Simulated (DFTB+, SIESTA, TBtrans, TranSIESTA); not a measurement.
# Green-function transport: C4 chain between two Li chains (relaxed at zero bias, lead layers held)

Aim: how much does the transmission of C4 chain between two Li chains (relaxed at zero bias, lead layers held) hang on the level of theory? The current runs along the third cell vector; the first and last atoms are layers of the leads.

Method: PBE, numerical atomic orbitals (DZP), PseudoDojo norm-conserving files converted to PSML; other levels are named step by step, in the first sound run; inputs show where later runs differ, in SIESTA 5.4.2, TranSIESTA 5.4.2, TBtrans 5.4.2, DFTB+ 25.1 and DFTB+ 25.1, with a numpy script.

Most raw output is cut from this account.

**1. Set-up**

The cell holds 14 atoms: 10 Li and 4 C. Cell: a = 9.000 Å, b = 9.000 Å, c = 34.297 Å, α = 90.0°, β = 90.0°, γ = 90.0°. Regions: left electrode layer, 3 atoms (3 Li); scattering region, 8 atoms (4 Li and 4 C); right electrode layer, 3 atoms (3 Li). Vacuum lies along a and b. The structure's axis is c.

**2. Relaxation with the leads held**

Contact distances set the coupling to the leads, so they are relaxed before any transport step; the lead layers are held so that they stay copies of the electrode cell.

File RELAX.fdf:

```
SystemLabel RELAX
NumberOfAtoms 14
NumberOfSpecies 2
%block ChemicalSpeciesLabel
  1 3 Li
  2 6 C
%endblock ChemicalSpeciesLabel
LatticeConstant 1.0 Ang
%block LatticeVectors
  9.000000 0.000000 0.000000
  0.000000 9.000000 0.000000
  0.000000 0.000000 34.297400
%endblock LatticeVectors
AtomicCoordinatesFormat Ang
%block AtomicCoordinatesAndAtomicSpecies
  4.500000 4.500000 1.475000 1
  4.500000 4.500000 4.425000 1
  4.500000 4.500000 7.375000 1
  4.500000 4.500000 10.325000 1
  4.500000 4.500000 13.275000 1
  4.500000 4.500000 15.248700 2
  4.500000 4.500000 16.478700 2
  4.500000 4.500000 17.818700 2
  4.500000 4.500000 19.048700 2
  4.500000 4.500000 21.022400 1
  4.500000 4.500000 23.972400 1
  4.500000 4.500000 26.922400 1
  4.500000 4.500000 29.872400 1
  4.500000 4.500000 32.822400 1
%endblock AtomicCoordinatesAndAtomicSpecies
XC.Functional GGA
XC.Authors PBE
PAO.BasisSize DZP
PAO.EnergyShift 0.01 Ry
PAO.SplitNorm 0.15
Mesh.Cutoff 300 Ry
ElectronicTemperature 800 K
Spin non-polarized
MaxSCFIterations 100
SCF.MustConverge false
SCF.DM.Tolerance 0.0002
SCF.H.Tolerance 0.002 eV
SCF.Mixer.Method Pulay
SCF.Mixer.Weight 0.1
SCF.Mixer.History 10
WriteMullikenPop 1
PAO.Polarization.NonPerturbative true
%block kgrid.MonkhorstPack
  1 0 0 0.0
  0 1 0 0.0
  0 0 3 0.0
%endblock kgrid.MonkhorstPack
MD.TypeOfRun Broyden
MD.Steps 40
MD.MaxForceTol 0.05 eV/Ang
MD.MaxDispl 0.15 Ang
Geometry.Must.Converge false
WriteForces true
WriteMDXmol true
%block Geometry.Constraints
  atom [1 -- 3]
  atom [12 -- 14]
%endblock Geometry.Constraints
```

Started as:

```bash
$ OMP_NUM_THREADS=1 mpirun -n 2 siesta RELAX.fdf > relax.out
```

It took 63 min on 2 MPI ranks of Intel Xeon at 2.50GHz (Skylake/Cascade Lake), shared host; peak memory 0.9 GiB.

Relaxation path (22 of 30):

```tsv
step	energy less that of the first step (eV)
1	0.0000
2	1.0114
5	-0.0213
6	0.1718
9	5.8034
10	1.8081
12	2.4712
14	-0.2621
16	0.7200
17	2.5494
20	-0.2738
21	-0.2581
24	-0.1258
25	0.3659
27	-0.3273
29	-0.3592
31	-0.2787
32	-0.3576
35	-0.2098
36	-0.1921
39	-0.3633
40	-0.3659
```

The atoms that moved most (Å):

```tsv
atom	dx	dy	dz	length
Li4	0.000	0.000	-0.176	0.176
Li11	0.000	0.000	0.176	0.176
C9	0.000	0.000	0.062	0.062
C6	0.000	0.000	-0.062	0.062
Li5	0.000	0.000	0.028	0.028
Li10	0.000	0.000	-0.028	0.028
C8	0.000	0.000	0.013	0.013
C7	0.000	0.000	-0.013	0.013
```

The relaxed structure:

```xyz
14
Lattice="9.0000 0.0000 0.0000 0.0000 9.0000 0.0000 0.0000 0.0000 34.2974" Properties=species:S:1:pos:R:3
Li    4.5000    4.5000    1.4750
Li    4.5000    4.5000    4.4250
Li    4.5000    4.5000    7.3750
Li    4.5000    4.5000   10.1493
Li    4.5000    4.5000   13.3029
C     4.5000    4.5000   15.1864
C     4.5000    4.5000   16.4656
C     4.5000    4.5000   17.8319
C     4.5000    4.5000   19.1111
Li    4.5000    4.5000   20.9949
Li    4.5000    4.5000   24.1480
Li    4.5000    4.5000   26.9224
Li    4.5000    4.5000   29.8724
Li    4.5000    4.5000   32.8224
```

Numbers from this step:

```
free energy                            : -2596.2474 eV
Fermi energy                           : -3.806 eV
orbitals                               : 112
largest force component on a free atom : 0.01896 eV/Å
geometry steps                         : 41
```

The path lists 30 of the run's 41 geometries, picked evenly, with step numbers rebuilt afterwards that can be off by one. From the first geometry to the last the energy changes by -0.367 eV.

**3. The electrode**

This step: PBE, numerical atomic orbitals (DZP), PseudoDojo norm-conserving files converted to PSML; periodic bulk run (SIESTA 5.4.2).

System of this step: principal layer of the lead. The cell holds 3 atoms: 3 Li. Its edges and angles: a = 9.000 Å, b = 9.000 Å, c = 8.850 Å, α = 90.0°, β = 90.0°, γ = 90.0°. Vacuum lies along a and b. The structure's axis is c.

The half-infinite leads enter through self-energies, which come from the Hamiltonian of one bulk principal layer. This run also gives the lead's Fermi level, to which the junction is matched.

File ELEC.fdf:

```
SystemLabel ELEC
NumberOfAtoms 3
NumberOfSpecies 2
%block ChemicalSpeciesLabel
  1 3 Li
  2 6 C
%endblock ChemicalSpeciesLabel
LatticeConstant 1.0 Ang
%block LatticeVectors
  9.000000 0.000000 0.000000
  0.000000 9.000000 0.000000
  0.000000 0.000000 8.850000
%endblock LatticeVectors
AtomicCoordinatesFormat Ang
%block AtomicCoordinatesAndAtomicSpecies
  4.500000 4.500000 1.475000 1
  4.500000 4.500000 4.425000 1
  4.500000 4.500000 7.375000 1
%endblock AtomicCoordinatesAndAtomicSpecies
XC.Functional GGA
XC.Authors PBE
PAO.BasisSize DZP
PAO.EnergyShift 0.01 Ry
PAO.SplitNorm 0.15
Mesh.Cutoff 300 Ry
ElectronicTemperature 300 K
Spin non-polarized
MaxSCFIterations 200
SCF.MustConverge true
SCF.DM.Tolerance 0.0001
SCF.H.Tolerance 0.001 eV
SCF.Mixer.Method Pulay
SCF.Mixer.Weight 0.1
SCF.Mixer.History 10
WriteMullikenPop 1
PAO.Polarization.NonPerturbative true
%block kgrid.MonkhorstPack
  1 0 0 0.0
  0 1 0 0.0
  0 0 34 0.0
%endblock kgrid.MonkhorstPack
Diag.ParallelOverK true
TS.HS.Save true
TS.DE.Save true
```

Started as:

```bash
$ OMP_NUM_THREADS=1 mpirun -n 2 siesta ELEC.fdf > dzp.lead.out
```

It took 13 s on 2 MPI ranks; peak memory 0.47 GiB.

This step gave:

```
free energy                                    : -584.1746 eV
Fermi energy                                   : -3.385 eV
orbitals                                       : 18
largest coupling past the next principal layer : 0 eV
```

SIESTA lists orbital radii in bohr. The longest on the lead's atoms, 8.99 bohr, is 4.76 Å, so two such orbitals overlap up to 9.51 Å; the nearest atoms of layers two apart are 11.80 Å apart. The projectors of the pseudopotentials let the Hamiltonian reach a little farther than the overlap.

The open system couples each principal layer to its neighbours alone. The stored Hamiltonian has no element past the next layer.

**4. The junction at zero bias, case PBE, DZP**

This step: PBE, numerical atomic orbitals (DZP), PseudoDojo norm-conserving files converted to PSML; open system by non-equilibrium Green functions (TranSIESTA 5.4.2).

System of this step: C4 chain between two Li chains as built, then relaxed. The cell holds 14 atoms: 10 Li and 4 C. Its edges and angles: a = 9.000 Å, b = 9.000 Å, c = 34.297 Å, α = 90.0°, β = 90.0°, γ = 90.0°. Regions: left electrode layer, 3 atoms (3 Li); scattering region, 8 atoms (4 Li and 4 C); right electrode layer, 3 atoms (3 Li). Vacuum lies along a and b. The structure's axis is c.

The scattering region is made self-consistent with the leads attached; the density comes from a contour in the complex plane, and the charge is free to flow in or out.

File DEV.fdf:

```
SystemLabel DEV
NumberOfAtoms 14
NumberOfSpecies 2
%block ChemicalSpeciesLabel
  1 3 Li
  2 6 C
%endblock ChemicalSpeciesLabel
LatticeConstant 1.0 Ang
%block LatticeVectors
  9.000000 0.000000 0.000000
  0.000000 9.000000 0.000000
  0.000000 0.000000 34.297400
%endblock LatticeVectors
AtomicCoordinatesFormat Ang
%block AtomicCoordinatesAndAtomicSpecies
  4.500000 4.500000 1.475000 1
  4.500000 4.500000 4.425000 1
  4.500000 4.500000 7.375000 1
  4.500000 4.500000 10.149343 1
  4.500000 4.500000 13.302853 1
  4.500000 4.500000 15.186357 2
  4.500000 4.500000 16.465633 2
  4.500000 4.500000 17.831915 2
  4.500000 4.500000 19.111124 2
  4.500000 4.500000 20.994894 1
  4.500000 4.500000 24.148028 1
  4.500000 4.500000 26.922400 1
  4.500000 4.500000 29.872400 1
  4.500000 4.500000 32.822400 1
%endblock AtomicCoordinatesAndAtomicSpecies
XC.Functional GGA
XC.Authors PBE
PAO.BasisSize DZP
PAO.EnergyShift 0.01 Ry
PAO.SplitNorm 0.15
Mesh.Cutoff 300 Ry
ElectronicTemperature 300 K
Spin non-polarized
MaxSCFIterations 200
SCF.MustConverge true
SCF.DM.Tolerance 0.002
SCF.H.Tolerance 0.03 eV
TS.SCF.DM.Tolerance 0.0001
TS.SCF.H.Tolerance 2.205e-04 Ry
SCF.Mixer.Method Pulay
SCF.Mixer.Weight 0.1
SCF.Mixer.History 10
WriteMullikenPop 1
PAO.Polarization.NonPerturbative true
%block kgrid.MonkhorstPack
  1 0 0 0.0
  0 1 0 0.0
  0 0 5 0.0
%endblock kgrid.MonkhorstPack
%block TS.Elecs
  Left
  Right
%endblock TS.Elecs
%block TS.Elec.Left
  HS ELEC.TSHS
  DM-init bulk
  chemical-potential Left
  semi-inf-direction -A3
  electrode-position 1
  bulk true
  Eta 0.0001 eV
  Out-of-core true
  tbt.Out-of-core false
%endblock TS.Elec.Left
%block TS.Elec.Right
  HS ELEC.TSHS
  DM-init bulk
  chemical-potential Right
  semi-inf-direction +A3
  electrode-position end -1
  bulk true
  Eta 0.0001 eV
  Out-of-core true
  tbt.Out-of-core false
%endblock TS.Elec.Right
%block TS.ChemPots
  Left
  Right
%endblock TS.ChemPots
%block TS.ChemPot.Left
  mu V/2
  contour.eq
    begin
      C-Left
      T-Left
    end
%endblock TS.ChemPot.Left
%block TS.Contour.C-Left
  part circle
  from -70.0 eV + V/2 to -10 kT + V/2
  points 40
  method g-legendre
%endblock TS.Contour.C-Left
%block TS.Contour.T-Left
  part tail
  from prev to inf
  points 10
  method g-fermi
%endblock TS.Contour.T-Left
%block TS.ChemPot.Right
  mu -V/2
  contour.eq
    begin
      C-Right
      T-Right
    end
%endblock TS.ChemPot.Right
%block TS.Contour.C-Right
  part circle
  from -70.0 eV - V/2 to -10 kT - V/2
  points 40
  method g-legendre
%endblock TS.Contour.C-Right
%block TS.Contour.T-Right
  part tail
  from prev to inf
  points 10
  method g-fermi
%endblock TS.Contour.T-Right
TS.Elecs.Neglect.Principal true
TS.Contours.Eq.Pole 2.5 eV
%block TS.Contours.nEq
  neq
%endblock TS.Contours.nEq
%block TS.Contour.nEq.neq
  part line
  from -|V|/2 - 5 kT to |V|/2 + 5 kT
  delta 0.02 eV
  method mid-rule
%endblock TS.Contour.nEq.neq
SaveElectrostaticPotential true
DM.UseSaveDM true
SolutionMethod transiesta
TS.Voltage 0 eV
TS.SCF.dQ.Converge false
TS.Contours.nEq.Eta 0.005 eV
```

Started as:

```bash
$ OMP_NUM_THREADS=1 mpirun -n 2 siesta DEV.fdf > dzp.scf0.out
```

It took 3.5 min on 2 MPI ranks; peak memory 0.88 GiB.

This step gave:

- orbitals: 112
- excess charge of the open region: 0.142 e

The open region is not held to a fixed charge; it ends 0.14 electron over neutrality, which is much: levels can be shifted.

**5. Transmission at zero bias, case PBE, DZP**

This step: PBE, numerical atomic orbitals (DZP), PseudoDojo norm-conserving files converted to PSML; open system by non-equilibrium Green functions (TBtrans 5.4.2).

T(E) comes from the Green function of the saved Hamiltonian with both leads attached, energy by energy.

File TBT.fdf:

```
TS.Voltage 0 eV
%block TBT.k
  1 0 0 0.0
  0 1 0 0.0
  0 0 1 0.0
%endblock TBT.k
%block TBT.Contour.line
  from -2.0125 eV to 2.0125 eV
  delta 0.025 eV
  method mid-rule
%endblock TBT.Contour.line
TBT.T.Bulk true
TBT.DOS.Gf true
TBT.T.Eig 3
TBT.Elecs.Eta 0.0001 eV
TBT.DOS.A true
TBT.Current.Orb true
%include DEV.fdf
```

Started as:

```bash
$ OMP_NUM_THREADS=1 mpirun -n 2 tbtrans TBT.fdf > dzp.tbt0.out
```

Elapsed: 1.6 s, on 2 MPI ranks; peak memory 0.19 GiB.

Numbers from this step:

```
transmission at the Fermi level : 1.11e-4
open channels of the lead       : 0.9995
conductance                     : 1.10e-4 G₀
thermopower                     : 0.3046 μV/K
```

One spin; set to 0 where a lead has no channel. Table of transmission by energy, zero at the Fermi level:

```tsv
energy (eV)	transmission
-2.000	0
-1.900	0
-1.800	0
-1.700	0
-1.600	0
-1.500	0
-1.400	0
-1.300	0
-1.200	0
-1.100	0
-1.000	0
-0.900	0
-0.800	0
-0.700	2.7e-6
-0.600	1.3e-5
-0.500	2.9e-5
-0.400	5.0e-5
-0.300	7.3e-5
-0.200	9.4e-5
-0.100	1.1e-4
0.000	1.1e-4
0.100	1.1e-4
0.200	9.6e-5
0.300	8.5e-5
0.400	7.4e-5
0.500	6.5e-5
0.600	5.8e-5
0.700	5.3e-5
0.800	4.9e-5
0.900	4.8e-5
1.000	4.8e-5
1.100	5.1e-5
1.200	5.7e-5
1.300	6.9e-5
1.400	9.3e-5
1.500	2.1e-4
1.600	0.00127
1.700	0.00259
1.800	0.00411
1.900	0.00595
2.000	0.00828
```

Mulliken DOS an atom, one spin over height of the atomic layer and energy from the Fermi level.

log10 of the mean of each cell in states/eV. Values, 12 rows by 8 columns:
```
 0.0 -1.1 -2.5 -2.3 -2.3 -2.5 -1.1  0.0
-0.1 -0.8 -2.4 -2.8 -2.8 -2.4 -0.8 -0.1
-0.3 -0.7 -2.4 -3.4 -3.4 -2.4 -0.7 -0.3
-0.5 -0.8 -2.5 -3.4 -3.4 -2.5 -0.8 -0.5
-0.5 -0.7 -2.5 -3.4 -3.4 -2.5 -0.7 -0.5
-0.5 -0.6 -2.5 -3.3 -3.3 -2.5 -0.6 -0.5
-0.3 -0.6 -2.5 -3.0 -3.0 -2.5 -0.6 -0.3
-0.3 -0.9 -3.0 -3.7 -3.7 -3.0 -0.9 -0.3
-1.4 -2.1 -4.3 -4.9 -4.9 -4.3 -2.1 -1.4
-4.9 -5.7 -5.3 -5.6 -5.6 -5.3 -5.7 -4.9
-4.9 -5.7 -5.1 -5.4 -5.4 -5.1 -5.7 -4.9
-4.9 -4.9 -4.4 -4.9 -4.9 -4.4 -4.9 -4.9
```
Columns: height of the atomic layer (Å) from 10.1 to 24.1 (not evenly spaced); rows upwards: energy from the Fermi level (eV) from -2 to 2.

One spin. The open channels of the lead by energy, zero at the Fermi level:

energy (eV), open channels of the lead and a bar:
```
   -0.800       0.00 
   -0.600       1.00 ###############
   -0.400       1.00 ###############
   -0.200       1.00 ###############
    0.000       1.00 ###############
    0.200       1.00 ###############
    0.400       1.00 ###############
    0.600       1.00 ###############
    0.800       1.00 ###############
    1.000       1.00 ###############
    1.200       1.00 ###############
    1.400       1.00 ###############
    1.600       2.00 ##############################
    1.800       2.00 ##############################
    2.000       2.00 ##############################
```

The density of states, device has structure finer than the step of the table below, so its rows give means over 0.1 eV, whole bins alone (the curve runs from -2 to 2 eV). Peaks (eV: height): -0.07: 1.68, 1.52: 2.95.

One spin; device region. The density of states, device by energy, zero at the Fermi level; means over each step:

```tsv
energy (eV)	density of states, device (states/eV)
-0.8	2.9e-4
-0.7	0.509
-0.6	0.992
-0.5	1.24
-0.4	1.40
-0.3	1.47
-0.2	1.48
-0.1	1.51
0.0	1.36
0.1	1.25
0.2	1.16
0.3	1.07
0.4	1.01
0.5	0.973
0.6	0.954
0.7	0.956
0.8	0.977
0.9	1.02
1.0	1.08
1.1	1.17
1.2	1.30
1.3	1.50
1.4	1.81
1.5	2.31
1.6	1.32
1.7	1.72
1.8	1.96
1.9	2.11
```

Eigenchannel transmission against energy, zero at the Fermi level:

```tsv
energy (eV)	channel 1	channel 2	channel 3
-0.800	1.9e-13	0	0
-0.700	2.7e-6	0	0
-0.600	1.3e-5	0	0
-0.500	2.9e-5	0	0
-0.400	5.0e-5	0	0
-0.300	7.3e-5	0	0
-0.200	9.4e-5	0	0
-0.100	1.1e-4	1.7e-14	1.7e-14
0.000	1.1e-4	0	0
0.100	1.1e-4	0	0
0.200	9.6e-5	0	0
0.300	8.5e-5	0	0
0.400	7.4e-5	0	0
0.500	6.5e-5	0	0
0.600	5.8e-5	0	0
0.700	5.3e-5	0	0
0.800	4.9e-5	0	0
0.900	4.8e-5	0	0
1.000	4.8e-5	0	0
1.100	5.1e-5	2.0e-14	2.0e-14
1.200	5.7e-5	7.3e-14	7.3e-14
1.300	6.9e-5	3.7e-13	3.7e-13
1.400	9.3e-5	4.0e-12	4.0e-12
1.500	1.4e-4	3.7e-5	3.7e-5
1.600	6.4e-4	6.4e-4	9.5e-12
1.700	0.00129	0.00129	4.7e-13
1.800	0.00206	0.00206	9.5e-14
1.900	0.00298	0.00298	3.1e-14
2.000	0.00414	0.00414	1.4e-14
```

The conductance is 1.1e-4 G0. At the Fermi level one eigenchannel carries it, with T = 1.1e-4. By hand: With G0 = 2e²/h = 77.48 µS, G = 1.1e-4 × 77.48 µS = 0.00851 µS, a resistance of 117 MΩ.

**6. The junction at zero bias, case basis SZP**

This step: PBE, numerical atomic orbitals (SZP), PseudoDojo norm-conserving files converted to PSML; open system by non-equilibrium Green functions (TranSIESTA 5.4.2).

Changed here: basis SZP. A smaller basis is cheaper as a rule and a larger one more complete; the conductance shows what that is worth. The electrode was run again at this level first.

Changes to DEV.fdf since step 4:

```diff
@@ -32,3 +32,3 @@
 XC.Authors PBE
-PAO.BasisSize DZP
+PAO.BasisSize SZP
 PAO.EnergyShift 0.01 Ry
```

Started as:

```bash
$ OMP_NUM_THREADS=1 mpirun -n 2 siesta DEV.fdf > szp.scf0.out
```

Elapsed: 3 min, on 2 MPI ranks; peak memory 0.88 GiB.

Numbers from this step:

```
orbitals                         : 86
excess charge of the open region : 0.177 e
```

The open region is not held to a fixed charge; it ends 0.18 electron over neutrality, which is much: levels can be shifted. The largest force on an atom between the electrode layers and over 3 Å from them is 1.5 eV/Å.

**7. T(E) at 0 V, case basis SZP**

This step: PBE, numerical atomic orbitals (SZP), PseudoDojo norm-conserving files converted to PSML; open system by non-equilibrium Green functions (TBtrans 5.4.2).

TBT.fdf is that of step 5.

Started as:

```bash
$ OMP_NUM_THREADS=1 mpirun -n 2 tbtrans TBT.fdf > szp.tbt0.out
```

The job ended after 1.4 s (2 MPI ranks; peak memory 0.19 GiB).

One spin; set to 0 where a lead has no channel. The transmission by energy, zero at the Fermi level:

```tsv
energy (eV)	transmission
-2.000	0
-1.900	0
-1.800	0
-1.700	0
-1.600	0
-1.500	0
-1.400	0
-1.300	0
-1.200	0
-1.100	0
-1.000	0
-0.900	0
-0.800	0
-0.700	1.3e-7
-0.600	7.9e-7
-0.500	2.1e-6
-0.400	4.4e-6
-0.300	7.5e-6
-0.200	1.1e-5
-0.100	1.5e-5
0.000	1.9e-5
0.100	2.1e-5
0.200	2.2e-5
0.300	2.2e-5
0.400	2.1e-5
0.500	2.1e-5
0.600	2.0e-5
0.700	2.0e-5
0.800	2.1e-5
0.900	2.2e-5
1.000	2.4e-5
1.100	2.7e-5
1.200	3.2e-5
1.300	4.2e-5
1.400	6.1e-5
1.500	1.7e-4
1.600	6.7e-4
1.700	0.00131
1.800	0.00203
1.900	0.00288
2.000	0.00391
```

The conductance is 1.8e-5 G0, 0.17 times that of the case PBE, DZP. At the Fermi level one eigenchannel carries it, with T = 1.9e-5. The thermopower is negative, since T(E) rises through the Fermi level.

**8. The junction as a periodic cell, case GFN1-xTB**

This step: GFN1-xTB Hamiltonian of the periodic cell between leads' self-energies (DFTB+ 25.1).

Changed here: GFN1-xTB. The same geometry shows what the approximation costs. The periodic cell gives self-consistent charges, from which the Hamiltonian is then written out; one principal layer of the lead was run in the same way.

File dftb_in.hsd:

```
Geometry = GenFormat {
  <<< "geo.gen"
}
Hamiltonian = xTB {
  Method = "GFN1-xTB"
  SccTolerance = 1e-06
  MaxSccIterations = 300
  Mixer = Broyden {
    MixingParameter = 0.1
  }
  Filling = Fermi {
    Temperature [K] = 300
  }
  KPointsAndWeights = SupercellFolding {
    1 0 0
    0 1 0
    0 0 2
    0.0 0.0 0.0
  }
}
Options {
  WriteChargesAsText = Yes
}
Analysis {
  MullikenAnalysis = Yes
  PrintForces = Yes
}
ParserOptions {
  ParserVersion = 14
}
```

File geo.gen:

```
14 S
  Li C
   1 1     4.500000     4.500000     1.475000
   2 1     4.500000     4.500000     4.425000
   3 1     4.500000     4.500000     7.375000
   4 1     4.500000     4.500000    10.149343
   5 1     4.500000     4.500000    13.302853
   6 2     4.500000     4.500000    15.186357
   7 2     4.500000     4.500000    16.465633
   8 2     4.500000     4.500000    17.831915
   9 2     4.500000     4.500000    19.111124
  10 1     4.500000     4.500000    20.994894
  11 1     4.500000     4.500000    24.148028
  12 1     4.500000     4.500000    26.922400
  13 1     4.500000     4.500000    29.872400
  14 1     4.500000     4.500000    32.822400
  0.0 0.0 0.0
  9.000000 0.000000 0.000000
  0.000000 9.000000 0.000000
  0.000000 0.000000 34.297400
```

Started as:

```bash
$ OMP_NUM_THREADS=2 dftb+ > dftb.out
```

Numbers from this step:

```yaml
fermi_energy: -10.12 eV
```

[end of part 1 of 2]

[Logs are printed without paths, hosts, clocks, repeated set-up lines and the standing remarks that a program may print on its own settings, such as how far it seeks lower states.]

[Hosts, paths, dates, database ids (printed as entryN), source tags and the programs' standing remarks are cut or masked in the printed files.]
